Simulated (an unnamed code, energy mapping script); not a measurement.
# Spin model of TiBr2 in the CdI2 structure from collinear orders

Wanted: the magnetic order of TiBr2 in the CdI2 structure, its couplings and an estimate of its ordering temperature, by PBEsol+U (3.9 eV).

Program: the unnamed code. Level of theory: PBEsol with U = 3.9 eV on Ti d, ortho-atomic projectors; plane waves, U on orthogonalised atomic orbitals unless named otherwise, collinear spin, no spin–orbit coupling. Results are calculated unless marked as measured.

## (1) The starting structure

Symmetry: P-3m1, No. 164, trigonal system. The conventional cell has a = 3.965 Å, b = 3.965 Å, c = 6.146 Å, α = 90.00°, β = 90.00°, γ = 120.00°. Ti has 6 Br at 2.74 Å nearest. Br has 3 Ti at 2.74 Å nearest. CdI2 prototype, lattice guessed from radii. Farther neighbours and most contacts between anions are not listed.

As a file:

```cif
data_structure
_symmetry_space_group_name_H-M 'P 1'
_symmetry_Int_Tables_number 1
_cell_length_a 3.9651
_cell_length_b 3.9651
_cell_length_c 6.1462
_cell_angle_alpha 90.000
_cell_angle_beta 90.000
_cell_angle_gamma 120.000
_cell_volume 83.69
loop_
_atom_site_label
_atom_site_type_symbol
_atom_site_fract_x
_atom_site_fract_y
_atom_site_fract_z
_atom_site_occupancy
Ti1 Ti 0.00000 0.00000 0.00000 1
Br2 Br 0.33333 0.66667 0.24626 1
Br3 Br 0.66667 0.33333 0.75374 1
```

This cell was built for the study (CdI2 prototype, lattice guessed from radii), not taken from an experiment; the compound need not form in this structure.

The cell was relaxed beforehand in the unnamed code under PBE with U = 3.45 eV on Ti d, ortho-atomic projectors, D3(BJ) dispersion, from parallel moments.

The U corrects the self-interaction that lets semilocal functionals spread d and f electrons too far. Its value here is typed, not computed.

## (2) Which atoms carry moments

One run in the crystal's own cell, under PBEsol with U = 3.3 eV on Ti d, ortho-atomic projectors, shows which elements keep a moment. Transition or f elements with 0.3 μB or more enter the spin model; moments induced on other atoms do not.

input.yaml

```yaml
crystal:
  lattice:
    - [3.965114995, 0.0, 0.0]
    - [-1.982557497, 3.433890314, 0.0]
    - [0.0, 0.0, 6.146194392]
  atoms:
    - { symbol: Ti, position: [0.0, 0.0, 0.0], spin: 1.0 }
    - { symbol: Br, position: [0.333333333, 0.666666667, 0.246257075] }
    - { symbol: Br, position: [0.666666667, 0.333333333, 0.753742925] }
magnetization:
  spin_polarized: true
kpoints:
  mp_grid: { grid: [8, 8, 4] }
hamiltonian:
  xc: pbesol
  hubbard:
    sites: [{ species: Ti, l: d, u_eff: 3.3 }]
    projectors: ortho-atomic
scf:
  occupations: { method: fermi_dirac, width: 0.05 }
output:
  eigenvalues: true
```

The run is started by

```bash
dft run input.yaml --threads 4 --pin off --max-ram 8192MiB --backend cpu --events-out ev --progress --plain --runs-dir out
```

Numbers of over 12 decimals in the logs are rounded to 6 here.

The program printed:

```text
Engine: dft, aarch64-unknown-linux-gnu
Pseudopotentials: kind: paw
Pseudopotential: Ti, paw, valence charge 12, recommended cutoff 420 eV (normal), Ti.paw
Pseudopotential: Br, paw, valence charge 7, recommended cutoff 420 eV (normal), Br.paw
Functional definition: PBEsol
  exchange = pbesol_x
  correlation = pbesol_c
Crystal: 3 atoms, lattice volume = 83.685 Å³
Basis set: ecut = 420 eV, 1653 PW (Γ)
Bands: 18, of which v1, the nominal top of the filled ones, is band 13 counted from 1 (12 counted from 0)
Symmetry: 12 space group operations
Space group: P-3m1 (ITA 164), of the structure as read, at distance tolerance 4.4e-5 Å
Magnetic group: BNS 164.85 (UNI 1315), of the structure as read, at distance tolerance 4.4e-5 Å
k-points: 35 of 256
Non-local potential: Ti, projectors of the file, l = 0: 3, l = 1: 2, l = 2: 3, l = 3: 1
Non-local potential: Br, projectors of the file, l = 0: 2, l = 1: 2, l = 2: 2
PAW form: soft (Blöchl's): semilocal exchange-correlation on the pseudo side does not see the compensation charge
PAW frozen core: Ti, regenerated for the run's functional, and the local potential with it (the file was generated under x = pbe(κ = 0.804, μ = 0.219515), c = pbe(β = 0.066725))
PAW frozen core: Br, regenerated for the run's functional, and the local potential with it (the file was generated under x = pbe(κ = 0.804, μ = 0.219515), c = pbe(β = 0.066725))
PAW one-centre angular grid: Ti, 590 points (default); XC on 64 Gauss nodes
PAW one-centre angular grid: Br, 110 points (default); XC on 64 Gauss nodes
Initial density: superposition of atomic densities (chi_scale 0.1, normalization cell, long waves kept (reshape's long-wave potential 0.08 eV rms))
Starting moments: Σ|m| = 1 μB on 1 of 3 sites
Initial wavefunctions: pseudopotential atomic-orbital guess
Functional: x = pbesol(κ = 0.804, μ = 0.123457), c = pbesol(β = 0.046)
SCF iter   1: F=—  HF=-7950.231904 eV  |F-HF|=—  |Δ(HF+E_count)|=         —  Δρ=9.63e-2 (↑9.63e-2 ↓2.99e-2)  dr2=2.82e1  dr2_m=1.10e0  M=2.012 μB ∫|m|=2.645 μB  β_m=1.00  ethr=3.10e-3  ⟨swp⟩=6.1  Hψ=6518  notcnv=0
preconditioner: auto → Kerker (q_TF=auto, 2.245 Å⁻¹)  [metal: Δε(μ)=0.005 eV  Ē_g=6.777 eV  σ=0.050 eV  W_gap=0.03  n_scr=22 (ndim 8)  ℏωp=17.2 eV  f_vac=0.016  D(μ)=4.98/eV (n_scr^D=42)]
spin=Collinear: Kerker preconditioning applied to the charge; magnetization (m = ρ↑ − ρ↓) channel mixes plain (no charge-response kernel on spin).
SCF iter   2: F=—  HF=-7947.711802 eV  |F-HF|=—  |Δ(HF+E_count)|=    2.52e0  Δρ=2.07e-2 (↑2.07e-2 ↓1.77e-2)  dr2=3.20e0  dr2_m=6.68e-2  M=2.000 μB ∫|m|=2.364 μB  β_m=0.30  ethr=3.10e-3  ⟨swp⟩=3.0  Hψ=3380  notcnv=0
[...]
Mixer restart at iter 15: flushing history
SCF iter  16: F=-7948.472747 eV  HF=-7948.472747 eV  |F-HF|=7.93e-9  |Δ(HF+E_count)|=   1.15e-8  Δρ=1.96e-6 (↑1.96e-6 ↓8.19e-7)  dr2=8.61e-9  dr2_m=2.90e-10  M=2.000 μB ∫|m|=2.102 μB  ethr=3.69e-11  ⟨swp⟩=1.1  Hψ=3719  notcnv=0
SCF 1 converged in 16 iterations: F = -7948.472747 eV  dr2 = 8.61e-9
[...]
Symmetry: 4 space group operations
k-points: 78 of 256
[...]
Starting moments: Σ|m| = 1 μB on 1 of 3 sites; this step starts from the density that it was given
[...]
spin=Collinear: Resta preconditioning applied to the charge; magnetization (m = ρ↑ − ρ↓) channel mixes plain (no charge-response kernel on spin).
[...]
SCF 2 converged in 4 iterations: F = -7948.472747 eV  dr2 = 7.84e-9
an SCF along what the orbitals of the run's state read of its open shells (or to have them read: on a GPU, or by another smearing), with 8 of the crystal's symmetry operations given up (78 k-points in place of 35), reached no lower state that the run goes on to. This is no proof of a minimum
SCF converged after 16 iterations
an eigenvalue changed by more than its tolerance at an iteration that met the thresholds in force, so the SCF went on 2 times, its first undamped step at iteration 15: the last check found none over its tolerance
Magnetization: 2.0000 μB (14.0000 up, 12.0000 down)
Absolute magnetization: 2.0997 μB (∫|ρ↑−ρ↓|, with the PAW one-centre terms)
Spin contamination: 0.0073 ħ² per cell (⟨S²⟩ above its minimum at these occupations)
Per-site moments (μB) at R_I (Å): [(1.651037, 1.132050), (-0.015487, 1.132050), (-0.015487, 1.132050)]
Free energy (F): -7948.472747 eV
Harris-Foulkes:  -7948.472747 eV  (|F-HF|=7.93e-9)
Internal energy: -7948.472747 eV  (E = F + TS)
E sigma→0 (E₀):  -7948.472747 eV
Fermi energy:    6.336560 eV
--- Per-component energies (eV) ---
  E_band       = -272.542429
  E_kinetic    = 537.363497
  E_local      = -1888.556091  (includes V_loc(G=0)·N_el)
  E_nonlocal   = 155.881825
  E_hartree    = 724.535032
  E_xc         = -618.426977
  E_vxc        = -327.359251  (∫ρ·V_xc dr)
  E_hubbard    = 1.018933  (on-site DFT+U / exact-exchange correction)
  E_vhub       = -2.319332  (the Hubbard potential's part of the band-sum identity)
  E_paw        = -5430.492186  (= ΣΔE_a)
  E_vpaw       = -196.626809  (= ΣTr[D̂ρ^β])
  E_aug_tail   = 0.000129  (compensation charges beyond the density's cutoff)
  E_ewald      = -1430.120834
  E_core_change = 0.323925  (= ΣΔE_core)
  E_smearing   = -0.000000  (= −TS)
  E_closure    = -0.000000  (closes the sum)
  Σ components = -7948.472747   (vs F -7948.472747, Δ=0.00e0)
--- Band table (eV; the first three rows and the last of 70) ---
  k-point 0 ↑: bands = [... 9 lower, 3.1787, 3.1787, 3.5310, 4.1429, 4.1429, 7.5555, 8.0648, 8.5422, ... 1 higher]
  k-point 1 ↑: bands = [... 9 lower, 2.9013, 3.1177, 3.1177, 4.1353, 4.1353, 7.5776, 8.6150, 8.6150, ... 1 higher]
  k-point 2 ↑: bands = [... 9 lower, 2.2410, 3.0512, 3.0512, 4.1277, 4.1277, 7.5740, 8.6907, 8.6907, ... 1 higher]
  k-point 34 ↓: bands = [... 9 lower, 1.7488, 2.6797, 2.6926, 8.7419, 9.4946, 9.5536, 9.7740, 9.8954, ... 1 higher]
Occupation matrices written to <dir>
```

Wall time 9.2 s (4 threads of Arm Neoverse V2, shared host); peak memory 0.79 GiB.

In the SCF lines HF is the Harris–Foulkes energy and dr2 the Hartree energy of the density residual, in eV; the loop may stop once dr2 is under the threshold and the program's other checks hold. Hψ counts applications of the Hamiltonian.

Spin moment in the sphere by atom:

| atom | spin moment in the sphere (μB) |
| --- | --- |
| Ti1 | 1.65 |
| Br2 | -0.02 |
| Br3 | -0.02 |

The run ends ferromagnetic; Ti carries the moments.

## (3) One set of occupation matrices for all orders

A corrected shell can settle in several orbital fillings. One parallel run, with an occupation width a fifth wider than the orders use, therefore is to supply the occupation matrices. All orders start from them.

input.yaml: that of step 2 with these lines changed.

```diff
@@ -16,6 +16,6 @@
   hubbard:
-    sites: [{ species: Ti, l: d, u_eff: 3.3 }]
+    sites: [{ species: Ti, l: d, u_eff: 3.9 }]
     projectors: ortho-atomic
 scf:
-  occupations: { method: fermi_dirac, width: 0.05 }
+  occupations: { method: fermi_dirac, width: 0.048 }
 output:
```

The program printed:

```text
[...]
Crystal: 3 atoms, lattice volume = 83.685 Å³
Basis set: ecut = 420 eV, 1653 PW (Γ)
Bands: 18, of which v1, the nominal top of the filled ones, is band 13 counted from 1 (12 counted from 0)
Symmetry: 12 space group operations
[...]
k-points: 35 of 256
[...]
Starting moments: Σ|m| = 1 μB on 1 of 3 sites
[...]
SCF iter   1: F=—  HF=-7949.487840 eV  |F-HF|=—  |Δ(HF+E_count)|=         —  Δρ=9.28e-2 (↑9.28e-2 ↓2.69e-2)  dr2=2.51e1  dr2_m=1.10e0  M=2.002 μB ∫|m|=2.662 μB  β_m=1.00  ethr=3.10e-3  ⟨swp⟩=6.1  Hψ=6518  notcnv=0
[...]
SCF iter  15: F=-7948.291770 eV  HF=-7948.291769 eV  |F-HF|=3.16e-8  |Δ(HF+E_count)|=   2.48e-7  Δρ=2.48e-6 (↑2.48e-6 ↓2.13e-6)  dr2=3.10e-8  dr2_m=3.08e-10  M=2.000 μB ∫|m|=2.102 μB  ethr=3.85e-10  ⟨swp⟩=6.3  Hψ=4704  notcnv=0
SCF 1 converged in 15 iterations: F = -7948.291770 eV  dr2 = 3.10e-8
[...]
Symmetry: 4 space group operations
k-points: 78 of 256
[...]
SCF converged after 15 iterations
Magnetization: 2.0000 μB (14.0000 up, 12.0000 down)
Absolute magnetization: 2.1004 μB (∫|ρ↑−ρ↓|, with the PAW one-centre terms)
[...]
Per-site moments (μB) at R_I (Å): [(1.656949, 1.132050), (-0.015860, 1.132050), (-0.015860, 1.132050)]
Free energy (F): -7948.291770 eV
[...]
Internal energy: -7948.291770 eV  (E = F + TS)
E sigma→0 (E₀):  -7948.291770 eV
Fermi energy:    6.269900 eV
[...]
--- Band table (eV; the first three rows and the last of 70) ---
  k-point 0 ↑: bands = [... 9 lower, 3.1950, 3.1950, 3.5503, 3.8084, 3.8084, 7.6833, 8.1565, 8.6847, ... 1 higher]
  k-point 1 ↑: bands = [... 9 lower, 2.9207, 3.1343, 3.1343, 3.8013, 3.8013, 7.7586, 8.7549, 8.7569, ... 1 higher]
  k-point 2 ↑: bands = [... 9 lower, 2.2672, 3.0679, 3.0679, 3.7942, 3.7942, 7.7646, 8.8321, 8.8321, ... 1 higher]
  k-point 34 ↓: bands = [... 9 lower, 1.7648, 2.7155, 2.7259, 8.9653, 9.6517, 9.7590, 9.9317, 10.0987, ... 1 higher]
Occupation matrices written to <dir>
```

It took 9.3 s on 4 threads; peak memory 0.76 GiB.

Numbers from this step:

| Property | Result |
| --- | --- |
| final state | ferromagnetic |
| electrons in the corrected shells | 2.614 e |
| largest moment | 1.657 μB |

## (4) Run 1 (parallel; cell A, 6 atoms)

The parallel order is the zero of energy for this cell and mesh.

input.yaml

```yaml
crystal:
  lattice:
    - [-3.965114995, 0.0, 0.0]
    - [0.0, 0.0, -6.146194392]
    - [-1.0e-09, -6.867780628, 0.0]
  atoms:
    - { symbol: Ti, position: [0.5, 0.0, 0.5], spin: 1.0 }
    - { symbol: Ti, position: [0.0, 0.0, 0.0], spin: 1.0 }
    - { symbol: Br, position: [0.500000001, 0.753742925, 0.166666666] }
    - { symbol: Br, position: [0.0, 0.753742925, 0.666666666] }
    - { symbol: Br, position: [0.0, 0.246257075, 0.333333334] }
    - { symbol: Br, position: [0.499999999, 0.246257075, 0.833333334] }
magnetization:
  spin_polarized: true
kpoints:
  mp_grid: { grid: [7, 4, 4] }
hamiltonian:
  xc: pbesol
  hubbard:
    sites:
      - { species: Ti, l: d, u_eff: 3.9 }
      - { site: 0, l: d, u_eff: 3.9, starting_ns: [{ spin: up, occupation_matrix: ti1_major }, { spin: down, occupation_matrix: ti1_minor }] }
      - { site: 1, l: d, u_eff: 3.9, starting_ns: [{ spin: up, occupation_matrix: ti1_major }, { spin: down, occupation_matrix: ti1_minor }] }
    projectors: ortho-atomic
    occupation_matrices:
      ti1_major:
        matrix:
          - [0.04, 0.0, 0.0, 0.0, 0.0]
          - [0.0, 0.559, 0.0, 0.0, -0.423]
          - [0.0, 0.0, 0.559, -0.423, 0.0]
          - [0.0, 0.0, -0.423, 0.571, 0.0]
          - [0.0, -0.423, 0.0, 0.0, 0.571]
      ti1_minor:
        matrix:
          - [0.029, 0.0, 0.0, 0.0, 0.0]
          - [0.0, 0.082, 0.0, 0.0, 0.044]
          - [0.0, 0.0, 0.082, 0.044, 0.0]
          - [0.0, 0.0, 0.044, 0.06, 0.0]
          - [0.0, 0.044, 0.0, 0.0, 0.06]
scf:
  occupations: { method: fermi_dirac, width: 0.04 }
output:
  eigenvalues: true
  write_density: true
  write_potential: true
  elf: true
  volumetric_format: npy
```

The program printed:

```text
[...]
Crystal: 6 atoms, lattice volume = 167.370 Å³
Basis set: ecut = 420 eV, 3271 PW (Γ)
Bands: 33, of which v1, the nominal top of the filled ones, is band 26 counted from 1 (25 counted from 0)
Symmetry: 8 space group operations
[...]
k-points: 40 of 112
[...]
Starting moments: Σ|m| = 2 μB on 2 of 6 sites
[...]
SCF iter   1: F=—  HF=-15901.875403 eV  |F-HF|=—  |Δ(HF+E_count)|=         —  Δρ=8.27e-2 (↑8.27e-2 ↓2.66e-2)  dr2=3.81e1  dr2_m=1.80e0  M=4.000 μB ∫|m|=4.374 μB  β_m=1.00  ethr=3.10e-3  ⟨swp⟩=8.0  Hψ=12452  notcnv=0
[...]
SCF iter  15: F=-15896.583513 eV  HF=-15896.583513 eV  |F-HF|=1.03e-9  |Δ(HF+E_count)|=   4.87e-8  Δρ=3.91e-7 (↑3.91e-7 ↓2.90e-7)  dr2=1.24e-9  dr2_m=3.51e-11  M=4.000 μB ∫|m|=4.205 μB  ethr=4.97e-11  ⟨swp⟩=1.0  Hψ=6764  notcnv=0
SCF 1 converged in 15 iterations: F = -15896.583513 eV  dr2 = 1.24e-9
[...]
SCF converged after 15 iterations
[...]
Magnetization: 4.0000 μB (28.0000 up, 24.0000 down)
Absolute magnetization: 4.2009 μB (∫|ρ↑−ρ↓|, with the PAW one-centre terms)
[...]
Per-site moments (μB) at R_I (Å): [(1.656941, 1.132050), (1.656941, 1.132050), (-0.015858, 1.132050), (-0.015858, 1.132050), (-0.015858, 1.132050), (-0.015858, 1.132050)]
Free energy (F): -15896.583513 eV
[...]
Internal energy: -15896.583513 eV  (E = F + TS)
E sigma→0 (E₀):  -15896.583513 eV
Fermi energy:    6.254398 eV
[...]
--- Specified on-site occupations, and those of the state reported ---
  electrons in the specified blocks: 5.2260 specified, 5.2286 found
  site 0 (l=d) ↓: largest change of an orbital's occupation 0.0006; electrons 0.3130 specified, 0.3129 found; spectral distance 0.0010
[...]
site 1 (l=d) ↑: largest change of an orbital's occupation 0.0005; electrons 2.3000 specified, 2.3014 found; spectral distance 0.0008
[...]
--- Band table (eV; the first three rows and the last of 80) ---
  k-point 0 ↑: bands = [... 22 lower, 3.1950, 3.5503, 3.8085, 3.8085, 4.0401, 4.7075, 7.6833, 8.0807, ... 3 higher]
  k-point 1 ↑: bands = [... 22 lower, 2.9142, 3.4407, 3.9718, 4.0565, 4.0593, 4.6228, 7.9510, 8.0889, ... 3 higher]
  k-point 2 ↑: bands = [... 22 lower, 3.0953, 3.0953, 4.0550, 4.0550, 4.3916, 4.3916, 8.0482, 8.0482, ... 3 higher]
  k-point 39 ↓: bands = [... 22 lower, 2.7029, 2.7029, 8.5284, 8.5284, 9.5659, 9.5659, 9.6711, 9.6711, ... 3 higher]
Occupation matrices written to <dir>
```

It took 12 s on 4 threads; peak memory 0.74 GiB; 46 s of CPU time.

Spin moment in the sphere by atom:

```
atom  spin moment in the sphere (μB)
 Ti1                            1.66
 Ti2                            1.66
 Br3                           -0.02
 Br4                           -0.02
 Br5                           -0.02
 Br6                           -0.02
```

The run ends ferromagnetic.

Spin density in the bc plane at fractional x = 0.000, with atoms of Ti and Br within 0.2 Å of it.

Ten even steps from '_' (0.0 e/Å³) to '@' (1.4 e/Å³), each cell a mean:
```
%%++____________________________==
----..____________________________
__..______________________________
__________________________________
__________________________________
__________________________________
__________________________________
__________________________________
__________________________________
__________________________________
__________________________________
__________________________________
__________________________________
__________________________________
__________________________________
______________________________..::
==..__________________________::##
@@--__________________________..##
```
Columns run along b (6.1 Å), rows up along c (6.9 Å). Atoms in or near the plane, at fractional coordinates: Ti at (0.00, 0.00), Br at (0.75, 0.67), Br at (0.25, 0.33).

ELF in the bc plane at fractional x = 0.000, with atoms of Ti and Br within 0.2 Å of it. It is the smooth field of the valence electrons, not physical close to the nuclei.

Values, 10 rows by 16 columns, each cell a mean:
```
0.49 0.71 0.28 0.05 0.04 0.03 0.01 0.01 0.01 0.04 0.11 0.17 0.14 0.07 0.30 0.42
0.21 0.32 0.19 0.09 0.05 0.03 0.01 0.01 0.11 0.44 0.67 0.77 0.77 0.65 0.37 0.14
0.22 0.07 0.05 0.03 0.02 0.01 0.01 0.07 0.46 0.81 0.86 0.57 0.42 0.67 0.83 0.62
0.26 0.06 0.03 0.03 0.03 0.02 0.01 0.09 0.54 0.85 0.82 0.29 0.10 0.44 0.83 0.68
0.12 0.18 0.37 0.49 0.53 0.46 0.27 0.07 0.15 0.54 0.78 0.82 0.80 0.79 0.66 0.35
0.28 0.65 0.80 0.72 0.69 0.83 0.80 0.50 0.11 0.06 0.20 0.31 0.33 0.26 0.15 0.10
0.50 0.79 0.69 0.11 0.04 0.53 0.89 0.77 0.31 0.03 0.01 0.01 0.02 0.02 0.04 0.12
0.30 0.68 0.84 0.72 0.67 0.83 0.84 0.60 0.16 0.02 0.01 0.02 0.04 0.06 0.09 0.11
0.24 0.15 0.30 0.54 0.64 0.58 0.41 0.15 0.02 0.01 0.02 0.04 0.07 0.14 0.39 0.48
0.27 0.50 0.18 0.04 0.06 0.06 0.03 0.01 0.00 0.01 0.02 0.03 0.03 0.07 0.53 0.51
```
Columns run along b (6.1 Å), rows up along c (6.9 Å). Atoms in or near the plane, at fractional coordinates: Ti at (0.00, 0.00), Br at (0.75, 0.67), Br at (0.25, 0.33).

(Part 1 of 3 ends here.)

[Logs and program files are shortened in this print: banners, set-up blocks, solver, clock and traceback lines can be left out without a mark of their own.]

[Logs are printed without paths, hosts, clocks, repeated set-up lines and the standing remarks that a program may print on its own settings, such as how far it seeks lower states.]

[Hosts, paths, dates, database ids (printed as entryN), source tags and the programs' standing remarks are cut or masked in the printed files.]

[Where a cell is said to come from a database of computed structures, the database is the Materials Project.]
